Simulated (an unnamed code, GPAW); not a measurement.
# Ballistic transport through ethene-1,2-dithiol between two Cu chains, from relaxation to T(E), part 2 of 4

How well does ethene-1,2-dithiol between two Cu chains conduct once its atoms have relaxed, and how much do cheaper levels lose?

GPAW 26.7.0 and the unnamed code; unnamed-code plane waves; relaxation of the junction with the lead ends held; PAW set soft_1 (the session's first sound run).

So far. Step 2 (Relaxation): The relaxation lowered the energy of the cell by 0.735 eV.

### Step 3. Plane waves, PBE

Plane waves give the reference curve, free of the bias of atom-centred orbitals.

This step: unnamed-code plane waves; Landauer transmission by layers, zero bias; PAW set soft_1 (unnamed code).

File input.yaml:

```yaml
crystal:
  lattice:
    - [9.4035348387, 0.0, 0.0]
    - [0.0, 9.0, 0.0]
    - [0.0, 0.0, 32.1117774331]
  atoms:
    - { symbol: Cu, position: [0.5, 0.5, 0.0358124057] }
    - { symbol: Cu, position: [0.5, 0.5, 0.107437217] }
    - { symbol: Cu, position: [0.5, 0.5, 0.1790620283] }
    - { symbol: Cu, position: [0.5, 0.5, 0.2506868396] }
    - { symbol: Cu, position: [0.5354118329, 0.4029934432, 0.3191650309] }
    - { symbol: Cu, position: [0.4785622431, 0.486310935, 0.387168993] }
    - { symbol: S, position: [0.3600404275, 0.4963210537, 0.4444410444] }
    - { symbol: H, position: [0.6541026177, 0.4956500348, 0.4820945316] }
    - { symbol: C, position: [0.4310532367, 0.4925453917, 0.4935715474] }
    - { symbol: C, position: [0.5715660352, 0.4959536178, 0.5061434909] }
    - { symbol: H, position: [0.3485899192, 0.4887438162, 0.5176242978] }
    - { symbol: S, position: [0.6423368165, 0.5036385317, 0.5552677496] }
    - { symbol: Cu, position: [0.5245608126, 0.4878755912, 0.6125858825] }
    - { symbol: Cu, position: [0.4752257822, 0.3999549046, 0.6806645187] }
    - { symbol: Cu, position: [0.5, 0.5, 0.7493131604] }
    - { symbol: Cu, position: [0.5, 0.5, 0.8209379717] }
    - { symbol: Cu, position: [0.5, 0.5, 0.892562783] }
    - { symbol: Cu, position: [0.5, 0.5, 0.9641875943] }
kpoints:
  mp_grid: { grid: [1, 1, 3] }
hamiltonian:
  xc: pbe
  pseudopotentials: { kind: paw, paw: { folder: soft_1 } }
scf:
  occupations: { method: fermi_dirac, width: 0.1 }
output:
  transmission:
    leads: [[0, 1]]
    e_range: [-2, 2]
    de: 0.025
    kmesh: [1, 1]
    reduced_basis: true
  write_potential: true
  write_density: true
  volumetric_format: npy
```

Run with:

```
dft run input.yaml --threads 4 --pin off --max-ram 8192MiB --backend cpu --events-out ev --progress --plain --runs-dir out
```

Numbers of over 12 decimals in the logs are rounded to 6 here.

Log:

```text
[...]
Crystal: 18 atoms, lattice volume = 2717.678 Å³
Basis set: ecut = 420 eV, 53039 PW (Γ)
Bands: 150, of which v1, the nominal top of the filled ones, is band 125 counted from 1 (124 counted from 0)
Symmetry: 1 space group operations
[...]
k-points: 2 of 3 (time reversal used)
[...]
SCF iter   1: F=—  HF=-81824.278035 eV  |F-HF|=—  |Δ(HF+E_count)|=         —  Δρ=4.75e-2  dr2=6.08e1  ethr=3.10e-3  ⟨swp⟩=8.0  Hψ=1479  notcnv=0
[...]
SCF iter  17: F=-81816.669578 eV  HF=-81816.669578 eV  |F-HF|=1.02e-7  |Δ(HF+E_count)|=   3.55e-7  Δρ=1.58e-6  dr2=7.09e-8  ethr=4.00e-11  ⟨swp⟩=14.5  Hψ=1077  notcnv=0
SCF 1 converged in 17 iterations: F = -81816.669578 eV  dr2 = 7.09e-8
[...]
transmission: 40 of 240 steps passed
transmission: 80 of 240 steps passed
[...]
transmission: 240 of 240 steps passed
WARN: The output density's exchange-correlation potential varies sharply where the density is thin. Do not read a vacuum level from v_tot or v_xc, or from such a field of the output density. On a cell that repeats whose density bears no net charge and no dipole along the vacuum's axis use v_es (v_loc + v_h of the components); under efield.dipole_correction with no amplitude use v_es + v_field, which holds any externa [...]
SCF converged after 17 iterations
Free energy (F): -81816.669578 eV
[...]
Internal energy: -81816.153065 eV  (E = F + TS)
E sigma→0 (E₀):  -81816.411322 eV
Entropy (-TS):   -0.516513 eV (-28.695 meV/atom)
Fermi energy:    -3.729924 eV
[...]
--- Band table (eV) ---
  k-point 0: bands = [... 121 lower, -4.0166, -3.9704, -3.9618, -3.9147, -3.7244, -3.3699, -2.6563, -1.8130, ... 21 higher]
  k-point 1: bands = [... 121 lower, -4.0174, -3.9706, -3.9607, -3.9366, -3.6860, -3.4000, -2.6349, -1.8419, ... 21 higher]
--- Transmission ---
  basis      : 737 plane waves across, 40 finite elements along
  points     : 1, standing for a mesh of 1 x 1
  filling    : by the input's occupations and mesh, since the crystals that have channels conduct as metals do. If one of these is a semiconductor, that mesh has misplaced its level
  energies   : 161 from -2.000000 to 2.000000 eV about the Fermi level, 0.025000 eV apart; the leads are filled to 0.000000 eV, and channels, transmission and decay are at 0.000000 eV
  crystal 0  : Cu1, at the sites [0, 1], period 2.3000 Å, over 18.40 Å; its Hamiltonian steps by up to 37.2 meV: too much for a lead, lay more layers or, if its atoms are ordered, name the step of that order
    offset         : up to 0.0000 Å between an atom of the period and one for which it stands
    filled         : 140.0 meV over the level at which it is neutral
    channels       : 1.000000e0 a spin
    conductance    : 9.1730e13 S/m² at 300 K; may be off by some 0.0 % by where its bands' edges are placed, 36.6 % from the distance to neutral
  junction   : crystal 0 to crystal 0, 0.70 to 30.51 Å
    transmission   : 4.855981e-1 a spin
    error estimate : 3.775716e-5 a spin from the reduction of the transverse basis, at the most 6.337003e-4 at -1.350000 eV
    conductance    : 4.2104e13 S/m² at 300 K (3.8577e13 on every other energy)
    error estimate : 8.4 % from the energy spacing and 0.0 % from band edges of the leads and from resonances (wavevectors taken as independent; lower de), 0.0 % from the reduction of the transverse basis, 167.8 % from the steps of its leads' Hamiltonians or their offsets (lay more layers), 90.0 % from the distance to neutral
    resistance     : 1.2843e-2 Ω µm² beyond half of each lead's own
```

Wall time 2.5 min (4 threads of Arm Neoverse V1, shared host); peak memory 3.6 GiB.

In the SCF lines HF is the Harris–Foulkes energy and dr2 the Hartree energy of the density residual, in eV; the loop may stop once dr2 is under the threshold and the program's other checks hold. Hψ counts applications of the Hamiltonian.

Numbers from this step:

- smearing term TS: 0.5165 eV
- lead level: 0 eV from the Fermi level
- transmission at the Fermi level (one spin): 0.4856
- open channels of the lead at the Fermi level (one spin): 1
- step of the potential along the lead: 37.2 meV
- offset of the lead: 0 Å
- filling of the lead less its bulk value, in size: 140 meV
- conductance: 0.4599 G₀

One spin. The transmission, zone mean by energy, zero at the Fermi level:

```csv
energy (eV),"transmission, zone mean"
-2.000,0.878
-1.925,0.999
-1.800,0.937
-1.675,1.04
-1.600,0.794
-1.450,1.04
-1.400,0.672
-1.350,0.998
-1.200,0.118
-1.000,0.252
-0.800,0.230
-0.600,0.128
-0.400,0.0262
-0.200,0.0360
0.000,0.486
0.025,0.962
0.200,0.0326
0.400,0.00815
0.600,0.00432
0.800,0.00320
1.000,0.00291
1.200,0.00305
1.400,0.00354
1.600,0.00440
1.800,0.00569
2.000,0.00751
```

One spin. Table of open channels, zone mean by energy, zero at the Fermi level:

```csv
energy (eV),"open channels, zone mean"
-2.000,1
-1.900,1
-1.800,3
-1.700,3
-1.600,3
-1.500,3
-1.400,3
-1.300,3
-1.200,3
-1.100,4
-1.000,4
-0.900,6
-0.800,6
-0.700,6
-0.600,6
-0.500,4
-0.400,4
-0.300,4
-0.200,3
-0.100,1
0.000,1
0.100,1
0.200,1
0.300,1
0.400,1
0.500,1
0.600,1
0.700,1
0.800,1
0.900,1
1.000,1
1.100,1
1.200,1
1.300,1
1.400,1
1.500,1
1.600,1
1.700,1
1.800,1
1.900,1
2.000,1
```

Crystal 0, spin -, k parallel (0, 0); distinct values, listed up to 1.5 1/Å. The Im kz of the slowest decaying states by energy, zero at the Fermi level:

```csv
energy (eV),decay 1 (Å⁻¹),decay 2 (Å⁻¹),decay 3 (Å⁻¹),decay 4 (Å⁻¹)
-2.000,0.333,0.334,0.671,1.11
-1.800,0.593,1.04,1.04,1.29
-1.600,0.500,0.942,0.944,1.27
-1.400,0.379,0.822,0.823,1.26
-1.200,0.181,0.650,0.650,1.24
-1.000,0.318,0.319,1.22,1.23
-0.800,1.20,1.21,1.22,1.34
-0.600,1.19,1.20,1.20,1.31
-0.400,0.563,0.563,1.17,1.17
-0.200,0.130,0.776,0.776,1.15
0.000,0.218,0.218,0.327,0.916
0.200,0.300,0.300,0.441,1.02
0.400,0.351,0.351,0.527,1.08
0.600,0.385,0.385,0.597,1.05
0.800,0.406,0.406,0.656,1.02
1.000,0.417,0.418,0.708,0.998
1.200,0.421,0.421,0.753,0.970
1.400,0.417,0.418,0.793,0.941
1.600,0.405,0.407,0.829,0.912
1.800,0.387,0.389,0.862,0.881
2.000,0.362,0.365,0.850,0.892
```

Crystal 0, spin -, k parallel (0, 0). Table of Re kz of states that move upwards by energy, zero at the Fermi level:

```csv
energy (eV),channel 1 (Å⁻¹),channel 2 (Å⁻¹),channel 3 (Å⁻¹),channel 4 (Å⁻¹),channel 5 (Å⁻¹),channel 6 (Å⁻¹)
-2.000,0.574,-,-,-,-,-
-1.800,-1.26,-1.26,0.619,-,-,-
-1.600,-0.991,-0.990,0.664,-,-,-
-1.400,-0.839,-0.839,0.710,-,-,-
-1.200,-0.715,-0.715,0.759,-,-,-
-1.000,-0.603,-0.603,0.284,0.815,-,-
-0.800,-0.496,-0.496,0.440,0.591,0.592,0.882
-0.600,-0.387,-0.387,0.549,0.970,1.14,1.14
-0.400,-0.266,-0.266,0.632,1.10,-,-
-0.200,-0.0760,-0.0749,0.697,-,-,-
0.000,0.749,-,-,-,-,-
0.200,0.793,-,-,-,-,-
0.400,0.831,-,-,-,-,-
0.600,0.865,-,-,-,-,-
0.800,0.897,-,-,-,-,-
1.000,0.926,-,-,-,-,-
1.200,0.954,-,-,-,-,-
1.400,0.981,-,-,-,-,-
1.600,1.01,-,-,-,-,-
1.800,1.03,-,-,-,-,-
2.000,1.06,-,-,-,-,-
```

The electrostatic potential energy of an electron (with the applied field's), less the Fermi level, planar mean oscillates, so the rows of the table below give means over windows of 1 Å about each position, cut where the curve ends. Its maxima inside the range that stand out by 2 % of the span (Å: eV): 2.2: 4.93, 4.6: 4.90, 6.8: 4.89, 9.2: 4.72, 11.3: 4.71, 13.4: 4.53, 15.0: 4.31, 16.9: 4.31, 18.7: 4.53, 20.8: 4.71, 22.9: 4.73, 25.3: 4.89, 27.5: 4.90, 29.9: 4.93. Its first 14 minima: 1.2: 3.54, 3.4: 3.51, 5.8: 3.53, 8.0: 3.42, 10.3: 3.41, 12.5: 3.33, 14.3: 3.70, 16.1: 3.16, 17.8: 3.70, 19.6: 3.33, 21.9: 3.41, 24.1: 3.42, 26.3: 3.53, 28.7: 3.51.

Electrostatic potential energy of an electron (with the applied field's), less the Fermi level, planar mean against z; means over each step:

z (Å), electrostatic potential energy of an electron (with the applied field's), less the Fermi level, planar mean (eV) and a bar from the least value:
```
        0       4.77 ##############################
        1       3.82 ##########
        2       4.63 ###########################
        3       4.11 ################
        4       4.23 ##################
        5       4.50 ########################
        6       3.88 ###########
        7       4.71 #############################
        8       3.67 #######
        9       4.52 #########################
       10       3.76 ########
       11       4.34 #####################
       12       3.89 ###########
       13       4.02 ##############
       14       3.93 ############
       15       4.06 ###############
       16       3.37 
       17       4.05 ###############
       18       3.86 ###########
       19       4.12 ################
       20       3.76 ########
       21       4.44 #######################
       22       3.69 #######
       23       4.56 ##########################
       24       3.67 ######
       25       4.65 ###########################
       26       4.00 ##############
       27       4.36 #####################
       28       4.37 ######################
       29       3.97 #############
       30       4.72 #############################
       31       3.78 #########
```

The valence density, planar mean oscillates, so the rows of the table below give means over windows of 2.23 Å about each position, cut where the curve ends. Its maxima inside the range that stand out by 2 % of the span (Å: e/Å³): 1.2: 0.324, 3.4: 0.325, 5.8: 0.322, 8.0: 0.327, 10.3: 0.329, 12.5: 0.319, 16.1: 0.0809, 19.6: 0.322, 21.9: 0.329, 24.1: 0.327, 26.3: 0.322, 28.7: 0.325, 30.9: 0.324. Its minima: 2.2: 0.0128, 4.6: 0.0123, 6.8: 0.0129, 9.1: 0.0134, 11.3: 0.0142, 13.2: 0.0263, 18.9: 0.0264, 20.8: 0.0142, 22.9: 0.0133, 25.3: 0.0129, 27.5: 0.0123, 29.9: 0.0128.

Valence density, planar mean against z; means over each step:

```csv
z (Å),"valence density, planar mean (e/Å³)"
1.11,0.100
3.34,0.100
5.57,0.100
7.80,0.100
10.03,0.101
12.26,0.102
14.49,0.0432
16.72,0.0571
18.95,0.106
21.18,0.103
23.41,0.101
25.64,0.0982
27.87,0.0968
30.10,0.0957
```

The largest of the program's own error estimates on the conductance is 168 %. T at the Fermi level is 0.486; the potential still steps by 37.2 meV from one lead period to the next, more than the program accepts for a lead, so the cell is too short for a firm reference, and the program's own error estimates apply.

### Step 4. GPAW, dzp

Localised orbitals split the wire into layers that couple to their neighbours alone, which is what the Green's function method needs; double zeta with polarisation is the usual level for numbers.

This step: GPAW LCAO, PAW setups; Landauer transmission from Green's functions with principal layers (ASE), zero bias (GPAW 26.7.0).

File run.py:

```python
import json
import numpy as np
from ase import Atoms
from ase.transport.calculators import TransportCalculator
from gpaw import GPAW, FermiDirac
from gpaw.lcao.tools import get_lcao_hamiltonian
from scipy.linalg import eigh

# The junction with lead layers at both ends, along the third cell vector
device = Atoms(
    ['Cu', 'Cu', 'Cu', 'Cu', 'Cu', 'Cu', 'S', 'H', 'C', 'C', 'H', 'S', 'Cu', 'Cu', 'Cu', 'Cu', 'Cu', 'Cu'],
    positions=[
        [4.70177, 4.50000, 1.15000],
        [4.70177, 4.50000, 3.45000],
        [4.70177, 4.50000, 5.75000],
        [4.70177, 4.50000, 8.05000],
        [5.03476, 3.62694, 10.24896],
        [4.50018, 4.37680, 12.43268],
        [3.38565, 4.46689, 14.27179],
        [6.15088, 4.46085, 15.48091],
        [4.05342, 4.43291, 15.84946],
        [5.37474, 4.46358, 16.25317],
        [3.27798, 4.39869, 16.62184],
        [6.04024, 4.53275, 17.83063],
        [4.93273, 4.39088, 19.67122],
        [4.46880, 3.59959, 21.85735],
        [4.70177, 4.50000, 24.06178],
        [4.70177, 4.50000, 26.36178],
        [4.70177, 4.50000, 28.66178],
        [4.70177, 4.50000, 30.96178]],
    cell=[[9.40353, 0.0, 0.0], [0.0, 9.0, 0.0], [0.0, 0.0, 32.11178]],
    pbc=True)

# One principal layer of the lead: the first 3 atoms of the device
lead = Atoms(
    ['Cu', 'Cu', 'Cu'],
    positions=[
        [4.70177, 4.50000, 1.15000],
        [4.70177, 4.50000, 3.45000],
        [4.70177, 4.50000, 5.75000]],
    cell=[[9.40353, 0.0, 0.0], [0.0, 9.0, 0.0], [0.0, 0.0, 6.9]],
    pbc=True)

settings = dict(mode='lcao', basis='dzp', xc='PBE', h=0.2,
                occupations=FermiDirac(0.1), maxiter=250,
                mixer=dict(beta=0.1, nmaxold=8, weight=100.0),
                convergence=dict(density=0.0001))
energies = np.arange(-2, 2 + 1e-9, 0.025)
eta = 0.0001
n1, n2 = 1, 1
# k and -k transmit alike, so half of the mesh across the current serves
mesh = [(i, j) for i in range(n1) for j in range(n2) if (i, j) <= (-i % n1, -j % n2)]
weights = np.array([1 if (i, j) == (-i % n1, -j % n2) else 2 for i, j in mesh]) / (n1 * n2)

# [... helper functions left out ...]
fermi_lead = ground_state(lead, (1, 1, 16), 'lead.txt')
fermi_device = ground_state(device, (1, 1, 3), 'device.txt')
# [... loop over the mesh left out, but for ...]
        # Shift the lead onto the potential of the device's first layer
        shift = ((H[:, 0, 0] - H0[:, 0, 0]) / S0[0, 0]).real.mean()
# [...]
kT = 8.617333e-5 * 300
bias = [0.1, 0.2, 0.5, 1.0, 1.5, 2.0]
# [... integrals and printing left out ...]
```

Run with:

```
OMP_NUM_THREADS=1 OPENBLAS_NUM_THREADS=1 python run.py
```

Log:

```text
basis functions: device 242, principal layer 45
Fermi level: lead -3.7165 eV, device -3.5378 eV; lead shifted by -0.0214 eV
largest coupling past the next layer 4.59e-05 eV, largest misfit of the first layer 0.057 eV
  E-E_F (eV)   T (one spin)  [channel counts left out]
    -2.000    8.5815e-01
    -1.975    9.6387e-01
    -1.950    9.9615e-01
    -1.925    9.7780e-01
    -1.900    9.3811e-01
    -1.875    8.9690e-01
    -1.850    8.6400e-01
    -1.825    8.4343e-01
    -1.800    8.3720e-01
    -1.775    8.4909e-01
    -1.750    8.8711e-01
    -1.725    3.8864e-01
    -1.700    4.1925e-01
    -1.675    5.6934e-01
    -1.650    8.3248e-01
    -1.625    6.7970e-01
[...]
1.825    5.8005e-03
     1.850    6.0916e-03
     1.875    6.4019e-03
     1.900    6.7325e-03
     1.925    7.0847e-03
     1.950    7.4600e-03
     1.975    7.8596e-03
     2.000    8.2852e-03
conductance at 300 K: 0.42304 G0 a cell; thermopower -50.2 uV/K
current from the zero-bias T(E) at 0.1 V: 2.9971 uA
current from the zero-bias T(E) at 0.2 V: 4.7694 uA
current from the zero-bias T(E) at 0.5 V: 6.1885 uA
current from the zero-bias T(E) at 1.0 V: 6.893 uA
current from the zero-bias T(E) at 1.5 V: 8.9191 uA
current from the zero-bias T(E) at 2.0 V: 12.706 uA
```

This step gave:

```
conductance                                    : 0.4230 G₀
largest coupling past the next principal layer : 4.59e-5 eV
largest misfit of the first principal layer    : 0.05710 eV
shift that aligns the lead                     : -0.02138 eV
basis functions of the junction                : 242
basis functions of a principal layer           : 45
transmission at the Fermi level (one spin)     : 0.4917
```

One spin. Transmission, zone mean against energy, zero at the Fermi level:

energy (eV), transmission, zone mean and a bar:
```
   -2.000      0.858 ##########################
   -1.950      0.996 ##############################
   -1.800      0.837 #########################
   -1.650      0.832 #########################
   -1.600      0.659 ####################
   -1.400      0.839 #########################
   -1.375      0.984 ##############################
   -1.325      0.992 ##############################
   -1.200      0.513 ###############
   -1.000      0.120 ####
   -0.800      0.179 #####
   -0.600      0.059 ##
   -0.400      0.023 #
   -0.200      0.052 ##
    0.000      0.492 ###############
    0.025      0.982 ##############################
    0.200      0.023 #
    0.400      0.006 
    0.600      0.003 
    0.800      0.002 
    1.000      0.002 
    1.200      0.002 
    1.400      0.003 
    1.600      0.004 
    1.800      0.006 
    2.000      0.008
```

Not self-consistent under bias; the bias window is split evenly. The current through one cell, from the zero-bias transmission by bias:

```csv
bias (V),"current through one cell, from the zero-bias transmission (μA)"
0.100,3.00
0.200,4.77
0.500,6.19
1.000,6.89
1.500,8.92
2.000,12.7
```

The transmission of the three most open eigenchannels by energy, zero at the Fermi level:

```csv
energy (eV),channel 1,channel 2,channel 3
-2.000,0.858,0,0
-1.900,0.938,0,0
-1.800,0.837,0,0
-1.700,0.390,0.0288,4.8e-6
-1.600,0.649,0.0101,7.1e-5
-1.500,0.541,0.0271,6.8e-4
-1.400,0.829,0.00563,0.00473
-1.300,0.310,0.286,1.8e-7
-1.200,0.468,0.0394,0.00563
-1.100,0.178,0.0518,0.00470
-1.000,0.0827,0.0322,0.00490
-0.900,0.195,0.0153,0.00659
-0.800,0.155,0.0158,0.00738
-0.700,0.111,0.00857,0.00359
-0.600,0.0498,0.00661,0.00276
-0.500,0.0381,0.00252,0.00183
-0.400,0.0228,2.8e-4,1.6e-4
-0.300,0.0289,1.2e-4,3.0e-5
-0.200,0.0522,5.6e-5,5.6e-6
-0.100,0.0505,0,0
0.000,0.492,0,0
0.100,0.119,0,0
0.200,0.0235,0,0
0.300,0.00996,0,0
0.400,0.00576,0,0
0.500,0.00397,0,0
0.600,0.00307,0,0
0.700,0.00258,0,0
0.800,0.00233,0,0
0.900,0.00220,0,0
1.000,0.00218,0,0
1.100,0.00224,0,0
1.200,0.00238,0,0
1.300,0.00260,0,0
1.400,0.00291,0,0
1.500,0.00333,0,0
1.600,0.00388,0,0
1.700,0.00460,0,0
1.800,0.00553,0,0
1.900,0.00673,0,0
2.000,0.00829,0,0
```

At the Fermi level T is 0.492 against 0.486 in plane waves. Couplings past the next layer reach 4.6e-5 eV, small enough to drop; the matrix elements of the cell's first layer differ from the bulk lead's by up to 0.057 eV. That layer keeps its own values in the calculation, and only beyond it is the lead taken as perfect. The Fermi levels of lead and junction count from different zeros of potential, one for each periodic cell; with both set to zero, the small remaining shift is what aligns them. By hand: G = 0.4230 × 77.48 μS = 32.8 μS, a resistance of 30.5 kΩ; at 0.1 V a linear junction would pass 3.28 μA, and the integral over the bias window gives 3.00 μA.

(Continued in part 3 of 4.)

[Logs are printed without paths, hosts, clocks, repeated set-up lines and the standing remarks that a program may print on its own settings, such as how far it seeks lower states.]

[Hosts, paths, dates, database ids (printed as entryN), source tags and the programs' standing remarks are cut or masked in the printed files.]
